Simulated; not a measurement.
Records of electronic-structure calculations.

```xyz
12
Lattice="4.349 0.000 0.000 -2.175 3.766 0.000 0.000 0.000 38.107" Properties=species:S:1:pos:R:3 subject="4-layer 1T-PbCl2 (AA) in a perpendicular field" method="plane-wave DFT, PBE-D3(BJ), built-in PAW (set soft_1); PAW set soft_1 (and 1 further level or step)" program="unnamed code" settings_of_one_run="cutoff 420 eV, 18×18×1 k-mesh, Fermi-Dirac occupations, smearing width 0.02585 eV, 4 layers, stack 4-layer 1T-PbCl2 (AA), PAW set soft 1" cost="6 runs, 9.3 min in all on 4 threads of Intel Xeon Platinum 8375C at 2.90GHz (Ice Lake), shared host (the runs of this entry)" notes="The program’s warnings: xc potential rough in thin density. Semilocal functionals give gaps that are too small, and excitons are not included. Spin-orbit coupling is left out, which matters for the bands of elements this heavy." gap_without_field="2.81 eV" ionisation_energy_upper_face="7.17 eV" electron_affinity_upper_face="4.36 eV" equivalent_conductor_thickness_atoms_held="15.7 Å"
Cl    2.175    1.255    9.000
Pb    0.000    0.000   10.504
Cl    0.000    2.511   11.997
Cl    2.175    1.255   14.717
Pb    0.000    0.000   16.208
Cl    0.000    2.511   17.699
Cl    2.175    1.255   20.408
Pb    0.000    0.000   21.898
Cl    0.000    2.511   23.390
Cl    2.175    1.255   26.110
Pb    0.000    0.000   27.603
Cl    0.000    2.511   29.107
```

[Logs are printed without paths, hosts, clocks, repeated set-up lines and the standing remarks that a program may print on its own settings, such as how far it seeks lower states.]

[Hosts, paths, dates, database ids (printed as entryN), source tags and the programs' standing remarks are cut or masked in the printed files.]

[Maps of the electrostatic potential energy from the program leave out the sawtooth potential of an applied field or a dipole correction, so their vacuum need not be flat; planar profiles and work functions include it.]
